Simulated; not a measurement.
# SnSe2/MgBr2: band offsets and transmission through a thin layer

Is the second crystal in SnSe2/MgBr2 a barrier for electrons, for holes, or both? The lead is SnSe2 1T layers and the layer set into it MgBr2 1T layers, on a common net of side 3.84 Å (+0.0 % and +0.3 % against typed lattice constants near PBE's). Layer spacings come from each crystal relaxed along the normal on that net, and the joins take the mean spacing. The first steps treat the bulk crystals alone. r2SCAN has lattice constants of its own, so the true strain differs.

Program: an electronic-structure code. Level of theory: r2SCAN+D3(BJ) DFT, plane waves, PAW files, in the first sound run; inputs show where later runs differ. Results are calculated unless marked as measured.

Most raw output is cut from this account.

### Step 1. The structure

The structure is trigonal, space group P-3m1 (No. 164). Conventional cell: a = 3.840 Å, b = 3.840 Å, c = 6.140 Å, α = 90.00°, β = 90.00°, γ = 120.00°. Se has 3 Sn at 2.73 Å nearest. Nearest to Sn lie 6 Se at 2.73 Å. Farther neighbours and most contacts between anions are not listed.

### Step 2. Relaxing along the normal, strain 0, crystal SnSe2 1T layers

The crystal is held to the common net and relaxed along the normal.

input.yaml

```yaml
crystal:
  lattice:
    - [3.84, 0.0, 0.0]
    - [-1.92, 3.3255375505, 0.0]
    - [0.0, 0.0, 6.14]
  atoms:
    - { symbol: Se, position: [0.3333333333, 0.6666666667, 0.0] }
    - { symbol: Sn, position: [0.0, 0.0, 0.2589576547] }
    - { symbol: Se, position: [0.6666666667, 0.3333333333, 0.5179153094] }
kpoints:
  mp_grid: { grid: [8, 8, 4] }
scf:
  occupations: { method: fixed }
  max_iter: 120
hamiltonian:
  xc: r2scan
  dispersion: d3bj
output: {}
relax:
  f_tol: 0.01
  max_steps: 40
  cell: { fix: [a, b, angles] }
```

Launch:

```console
$ dft run input.yaml --threads 4 --pin off --max-ram 10240MiB --backend cpu --events-out ev --progress --plain --runs-dir out
```

It took 12 s on 4 threads of Arm Neoverse V2, shared host; peak memory 0.63 GiB.

Step by step:

| step | energy less that of the first step (eV) | largest force component (eV/Å) | pressure (GPa) | volume (Å³) |
| --- | --- | --- | --- | --- |
| 1 | 0.0000 | 0.2394 | -0.94 | 78.41 |
| 2 | 0.0298 | 0.6275 | 1.83 | 79.33 |
| 3 | -0.0063 | 0.0105 | -0.32 | 78.96 |
| 4 | -0.0063 | 0.0026 | -0.32 | 79.16 |
| 5* | -0.0064 | 0.0026 | -0.32 | 79.16 |

Relaxation steps marked * repeat the geometry before them on a plane-wave basis chosen anew for their cell, so energy and pressure can jump there. Relaxation step 2 was tried and not accepted.

The run keeps the 12 symmetry operations that it works with, so distortions that break them were not tested.

| conventional cell, symmetrised | before | after | change |
| --- | --- | --- | --- |
| a (Å) | 3.840 | 3.840 | -0.0 % |
| b (Å) | 3.840 | 3.840 | -0.0 % |
| c (Å) | 6.140 | 6.199 | +1.0 % |
| volume (Å³/atom) | 26.14 | 26.39 | +1.0 % |

The atoms that moved most (Å, as changes of fractional coordinates times the final cell):

| atom | dx | dy | dz | length |
| --- | --- | --- | --- | --- |
| Se3 | 0.000 | 0.000 | -0.037 | 0.037 |
| Se1 | 0.000 | 0.000 | 0.037 | 0.037 |

The relaxed structure:

```xyz
3
Lattice="3.8400 0.0000 0.0000 -1.9200 3.3255 0.0000 0.0000 0.0000 6.1989" Properties=species:S:1:pos:R:3 pbc="T T T"
Se    0.0000    2.2170    0.0370
Sn    0.0000    0.0000    1.6052
Se    1.9200    1.1085    3.1735
```

This step gave:

```
free energy  : -16996.6555 eV
Fermi energy : 7.447 eV
pressure     : -0.3151 GPa
```

The relaxation ends with a largest force component of 0.0026 eV/Å.

### Step 3. The bulk crystal and its band edges, strain 0, crystal SnSe2 1T layers

This step: r2SCAN DFT, plane waves, PAW files.

The band edges of this cell are searched, off the mesh as well.

input.yaml

```yaml
crystal:
  lattice:
    - [3.84, 0.0, 0.0]
    - [-1.92, 3.3255375505, 0.0]
    - [0.0, 0.0, 6.1988564567]
  atoms:
    - { symbol: Se, position: [0.3333333333, 0.6666666667, 0.0059683442] }
    - { symbol: Sn, position: [0.0, 0.0, 0.2589576547] }
    - { symbol: Se, position: [0.6666666667, 0.3333333333, 0.5119469652] }
kpoints:
  mp_grid: { grid: [8, 8, 4] }
  band_path: { path: [VBM, CBM], npoints: 24 }
scf:
  occupations: { method: fixed }
  max_iter: 120
hamiltonian:
  xc: r2scan
output:
  eigenvalues: true
checkpoint:
  write: SnSe2.run
  compress: false
  write_wavefunctions: false
```

The job ended after 8.8 s (4 threads; peak memory 0.56 GiB).

Numbers from this step:

| Property | Result |
| --- | --- |
| free energy | -16996.1597 eV |
| gap on the k-mesh | 1.043 eV |
| gap on path | 0.8898 eV, by band count; negative where bands overlap |
| edge places on path | 0, 0.7258 1/A along the path |

The electronic bands at the labelled points (eV, zero at the Fermi level (highest filled level under fixed occupations); # counts the bands kept):

| point | #3 | #4 | #5 | #6 | #7 | #8 | #9 | #10 |
| --- | --- | --- | --- | --- | --- | --- | --- | --- |
| VBM | -1.78 | -0.61 | -0.45 | 0.04 | 2.47 | 4.48 | 4.66 | 5.48 |
| halfway | -2.63 | -1.92 | -0.80 | -0.24 | 1.71 | 4.80 | 5.96 | 6.91 |
| CBM | -2.39 | -2.19 | -0.85 | -0.58 | 0.93 | 4.69 | 5.86 | 6.44 |

The searched edges give 0.890 eV, under the 1.04 eV of the mesh, which misses an edge.

### Step 4. Relaxing along the normal, strain 0.0026, crystal MgBr2 1T layers

This step: r2SCAN+D3(BJ) DFT, plane waves, PAW files.

System of this step: MgBr2. The structure is trigonal, space group P-3m1 (No. 164). Conventional cell: a = 3.840 Å, b = 3.840 Å, c = 6.260 Å, α = 90.00°, β = 90.00°, γ = 120.00°. Br has 3 Mg at 2.68 Å nearest. Mg has 6 Br at 2.68 Å nearest. Farther neighbours and most contacts between anions are not listed.

input.yaml

```yaml
crystal:
  lattice:
    - [3.84, 0.0, 0.0]
    - [-1.92, 3.3255375505, 0.0]
    - [0.0, 0.0, 6.26]
  atoms:
    - { symbol: Br, position: [0.3333333333, 0.6666666667, 0.0] }
    - { symbol: Mg, position: [0.0, 0.0, 0.2396166134] }
    - { symbol: Br, position: [0.6666666667, 0.3333333333, 0.4792332268] }
kpoints:
  mp_grid: { grid: [8, 8, 4] }
scf:
  occupations: { method: fixed }
  max_iter: 120
hamiltonian:
  xc: r2scan
  dispersion: d3bj
output: {}
relax:
  f_tol: 0.01
  max_steps: 40
  cell: { fix: [a, b, angles] }
```

Wall time 5.5 s (4 threads); peak memory 0.56 GiB; 20 s of CPU time.

The steps of the relaxation:

| step | energy less that of the first step (eV) | largest force component (eV/Å) | pressure (GPa) | volume (Å³) |
| --- | --- | --- | --- | --- |
| 1 | 0.0000 | 0.0480 | -0.34 | 79.94 |
| 2 | 0.0003 | 0.0670 | 0.02 | 80.02 |
| 3 | -0.0003 | 0.0004 | -0.19 | 79.94 |
| 4* | -0.0003 | 0.0004 | -0.19 | 79.94 |

Relaxation steps marked * repeat the geometry before them on a plane-wave basis chosen anew for their cell, so energy and pressure can jump there. Relaxation step 2 was tried and not accepted.

Forces are held to the 12 operations that the run works with; a distortion that breaks them can't arise in this run.

| conventional cell, symmetrised | before | after | change |
| --- | --- | --- | --- |
| a (Å) | 3.840 | 3.840 | -0.0 % |
| b (Å) | 3.840 | 3.840 | -0.0 % |
| c (Å) | 6.260 | 6.260 | +0.0 % |
| volume (Å³/atom) | 26.65 | 26.65 | +0.0 % |

The relaxed structure:

```xyz
3
Lattice="3.8400 0.0000 0.0000 -1.9200 3.3255 0.0000 0.0000 0.0000 6.2602" Properties=species:S:1:pos:R:3 pbc="T T T"
Br    0.0000    2.2170    0.0070
Mg    0.0000    0.0000    1.5000
Br    1.9200    1.1085    2.9931
```

Numbers from this step:

| Item | Value |
| --- | --- |
| free energy | -7517.6279 eV |
| Fermi energy | 2.356 eV |
| pressure | -0.1869 GPa |

### Step 5. Band edges, strain 0.0026, crystal MgBr2 1T layers

This step: r2SCAN DFT, plane waves, PAW files.

The band edges of the next crystal.

input.yaml

```yaml
crystal:
  lattice:
    - [3.84, 0.0, 0.0]
    - [-1.92, 3.3255375505, 0.0]
    - [0.0, 0.0, 6.2601622761]
  atoms:
    - { symbol: Br, position: [0.3333333333, 0.6666666667, 0.00111095] }
    - { symbol: Mg, position: [0.0, 0.0, 0.2396166134] }
    - { symbol: Br, position: [0.6666666667, 0.3333333333, 0.4781222768] }
kpoints:
  mp_grid: { grid: [8, 8, 4] }
  band_path: { path: [VBM, CBM], npoints: 24 }
scf:
  occupations: { method: fixed }
  max_iter: 120
hamiltonian:
  xc: r2scan
output:
  eigenvalues: true
checkpoint:
  write: MgBr2.run
  compress: false
  write_wavefunctions: false
```

Run time: 3.4 s. Hardware: 4 threads; peak memory 0.49 GiB; 12 s of CPU time.

Numbers from this step:

| Quantity | Value |
| --- | --- |
| free energy | -7517.2634 eV |
| gap on the k-mesh | 5.160 eV |
| gap on path | 5.160 eV, by band count; negative where bands overlap |
| edge places on path | 0, 0 1/A along the path |

Levels at VBM (eV): -3.45, -0.65, -0.65, -0.21, -0.21, 0.00, 5.16, 6.61.

The searched edges give 5.16 eV, as on the mesh.

### Step 6. T(E) of the stack, stack SnSe2 12 / MgBr2 3, barrier thickness 6.15 Å

This step: r2SCAN DFT, plane waves, PAW files; ballistic transmission by layer matching, the first crystal as both leads.

System of this step: SnSe2 (12) / MgBr2 (3). The cell holds 15 atoms: 8 Se, 4 Sn, 2 Br and 1 Mg. Cell: a = 3.840 Å, b = 3.840 Å, c = 31.056 Å, α = 90.0°, β = 90.0°, γ = 120.0°. Regions: 0: SnSe2, 12 atoms (8 Se and 4 Sn); 1: MgBr2, 3 atoms (2 Br and 1 Mg). The structure's axis is c.

The layer is set into the first crystal, whose middle serves as both leads. T(E) is solved over a window about the lead's gap, at the wavevectors (0, 0) and (0, 0.4557).

input.yaml

```yaml
crystal:
  lattice:
    - [3.84, 0.0, 0.0]
    - [-1.92, 3.3255375505, 0.0]
    - [0.0, 0.0, 31.0555881029]
  atoms:
    - { symbol: Se, position: [0.3333333333, 0.6666666667, 0.0] }
    - { symbol: Sn, position: [0.0, 0.0, 0.0504979785] }
    - { symbol: Se, position: [0.6666666667, 0.3333333333, 0.100995957] }
    - { symbol: Se, position: [0.3333333333, 0.6666666667, 0.1996051866] }
    - { symbol: Sn, position: [0.0, 0.0, 0.2501031651] }
    - { symbol: Se, position: [0.6666666667, 0.3333333333, 0.3006011436] }
    - { symbol: Se, position: [0.3333333333, 0.6666666667, 0.3992103731] }
    - { symbol: Sn, position: [0.0, 0.0, 0.4497083516] }
    - { symbol: Se, position: [0.6666666667, 0.3333333333, 0.5002063301] }
    - { symbol: Se, position: [0.3333333333, 0.6666666667, 0.5988155597] }
    - { symbol: Sn, position: [0.0, 0.0, 0.6493135382] }
    - { symbol: Se, position: [0.6666666667, 0.3333333333, 0.6998115167] }
    - { symbol: Br, position: [0.3333333333, 0.6666666667, 0.8018279647] }
    - { symbol: Mg, position: [0.0, 0.0, 0.8499057583] }
    - { symbol: Br, position: [0.6666666667, 0.3333333333, 0.897983552] }
kpoints:
  mp_grid: { grid: [8, 8, 1] }
scf:
  occupations: { method: fermi_dirac, width: 0.02585 }
  max_iter: 120
hamiltonian:
  xc: r2scan
output:
  eigenvalues: true
  transmission:
    leads: [[4, 7]]
    kpoints: [[0.0, 0.0], [0.0, 0.4557]]
    e_range: [-1.94, 2.46]
    de: 0.06
  write_potential: true
  write_density: true
  volumetric_format: npy
```

It took 28 s on 4 threads; peak memory 2.4 GiB.

Numbers from this step:

```yaml
free_energy: -75501.8789 eV
fermi_energy: 7.187 eV
potential_step_in_the_lower_lead: 23.6 meV
slowest_decay_in_the_lead_at_its_filling_level: 0.1038 Å⁻¹
```

One spin. Transmission, mean over the listed wavevectors against energy, zero at the Fermi level:

| energy (eV) | transmission, mean over the listed wavevectors |
| --- | --- |
| -1.94 | 0.131 |
| -1.82 | 0.131 |
| -1.70 | 0.129 |
| -1.58 | 0.125 |
| -1.46 | 0.120 |
| -1.34 | 0.149 |
| -1.28 | 0.176 |
| -1.22 | 0.154 |
| -1.10 | 0.101 |
| -0.98 | 0.0843 |
| -0.86 | 0.0702 |
| -0.74 | 0.0515 |
| -0.62 | 0.0266 |
| -0.50 | 0 |
| -0.38 | 0 |
| -0.26 | 0 |
| -0.14 | 0 |
| -0.02 | 0 |
| 0.10 | 0 |
| 0.22 | 0 |
| 0.28 | 0 |
| 0.40 | 0 |
| 0.52 | 0.0289 |
| 0.58 | 0.0632 |
| 0.64 | 0.0179 |
| 0.76 | 0.00199 |
| 0.88 | 2.2e-4 |
| 1.00 | 0.0197 |
| 1.12 | 0.0327 |
| 1.24 | 0.0382 |
| 1.36 | 0.0398 |
| 1.48 | 0.0389 |
| 1.60 | 0.0365 |
| 1.72 | 0.0328 |
| 1.84 | 0.0281 |
| 1.96 | 0.0223 |
| 2.08 | 0.0154 |
| 2.20 | 0.00709 |
| 2.32 | 0 |
| 2.44 | 0 |

Lower lead, k parallel (0, 0); values up to 1.5 1/Å, a degenerate pair printed once or twice; energies at which all values exceed this have no row. The Im kz of the slowest decaying states by energy, zero at the Fermi level:

| energy (eV) | decay 1 (Å⁻¹) | decay 2 (Å⁻¹) | decay 3 (Å⁻¹) | decay 4 (Å⁻¹) |
| --- | --- | --- | --- | --- |
| -1.7600 | 0.858 | 0.978 | 1.23 | - |
| -1.5200 | 0.622 | 1.05 | 1.21 | - |
| -1.2800 | 0.327 | 1.08 | 1.18 | - |
| -0.9800 | 0.184 | 1.09 | 1.15 | 1.48 |
| -0.7400 | 1.10 | 1.12 | 1.45 | - |
| -0.5000 | 0.0304 | 0.309 | 1.10 | 1.10 |
| -0.2600 | 0.0839 | 0.443 | 1.07 | 1.09 |
| -0.0200 | 0.104 | 0.513 | 1.04 | 1.09 |
| 0.2200 | 0.110 | 0.556 | 1.01 | 1.08 |
| 0.5200 | 0.0997 | 0.590 | 0.974 | 1.07 |
| 0.7600 | 0.0699 | 0.606 | 0.942 | 1.07 |
| 1.0000 | 0.615 | 0.908 | 1.06 | 1.23 |
| 1.2400 | 0.618 | 0.872 | 1.04 | 1.19 |
| 1.4800 | 0.617 | 0.834 | 1.03 | 1.16 |
| 1.7200 | 0.612 | 0.793 | 1.02 | 1.13 |
| 2.0200 | 0.600 | 0.736 | 1.00 | 1.08 |
| 2.2600 | 0.586 | 0.684 | 0.991 | 1.05 |

Lower lead, k parallel (0, 0). Re kz of states that move upwards against energy, zero at the Fermi level:

| energy (eV) | channel 1 (Å⁻¹) | channel 2 (Å⁻¹) | channel 3 (Å⁻¹) |
| --- | --- | --- | --- |
| -1.820 | -0.284 | - | - |
| -1.580 | -0.242 | - | - |
| -1.400 | -0.211 | - | - |
| -1.220 | -0.179 | - | - |
| -0.980 | -0.136 | - | - |
| -0.800 | -0.100 | 0.0937 | 0.0937 |
| -0.620 | -0.0550 | - | - |
| -0.380 | - | - | - |
| -0.200 | - | - | - |
| -0.020 | - | - | - |
| 0.220 | - | - | - |
| 0.400 | - | - | - |
| 0.580 | - | - | - |
| 0.820 | - | - | - |
| 1.000 | 0.0604 | - | - |
| 1.180 | 0.113 | - | - |
| 1.420 | 0.172 | - | - |
| 1.600 | 0.216 | - | - |
| 1.780 | 0.263 | - | - |
| 2.020 | 0.336 | - | - |
| 2.200 | 0.412 | - | - |
| 2.380 | - | - | - |

Lower lead, k parallel (0, 0.4557); values up to 1.5 1/Å, a degenerate pair printed once or twice; energies at which all values exceed this have no row. Im kz of the slowest decaying states against energy, zero at the Fermi level:

| energy (eV) | decay 1 (Å⁻¹) | decay 2 (Å⁻¹) | decay 3 (Å⁻¹) | decay 4 (Å⁻¹) |
| --- | --- | --- | --- | --- |
| -1.7600 | 0.118 | 0.137 | 0.304 | 1.05 |
| -1.5200 | 0.115 | 0.259 | 1.03 | - |
| -1.2800 | 0.0811 | 0.168 | 1.00 | - |
| -0.9800 | 0.0922 | 0.161 | 0.971 | - |
| -0.7400 | 0.0469 | 0.148 | 0.181 | 0.945 |
| -0.5000 | 0.173 | 0.187 | 0.234 | 0.918 |
| -0.2600 | 0.183 | 0.184 | 0.306 | 0.891 |
| -0.0200 | 0.167 | 0.183 | 0.352 | 0.864 |
| 0.2200 | 0.131 | 0.169 | 0.384 | 0.836 |
| 0.5200 | 0.112 | 0.413 | 0.800 | - |
| 0.7600 | 0.134 | 0.429 | 0.771 | - |
| 1.0000 | 0.0763 | 0.182 | 0.441 | 0.740 |
| 1.2400 | 0.169 | 0.207 | 0.449 | 0.709 |
| 1.4800 | 0.215 | 0.222 | 0.454 | 0.676 |
| 1.7200 | 0.231 | 0.246 | 0.456 | 0.642 |
| 2.0200 | 0.237 | 0.272 | 0.455 | 0.596 |
| 2.2600 | 0.237 | 0.286 | 0.452 | 0.557 |

At the listed wavevectors the lead's channels close after -0.56 eV and open again at +0.46 eV (grid energies). At +0.66 eV, 0.2 eV over the upper of these grid energies, the mean transmission is 0.014, and at -0.76 eV it is 0.055. In the worse lead the potential repeats within 24 meV, which the program lets pass.

[end of part 1 of 2]

[Logs are printed without paths, hosts, clocks, repeated set-up lines and the standing remarks that a program may print on its own settings, such as how far it seeks lower states.]

[Hosts, paths, dates, database ids (printed as entryN), source tags and the programs' standing remarks are cut or masked in the printed files.]
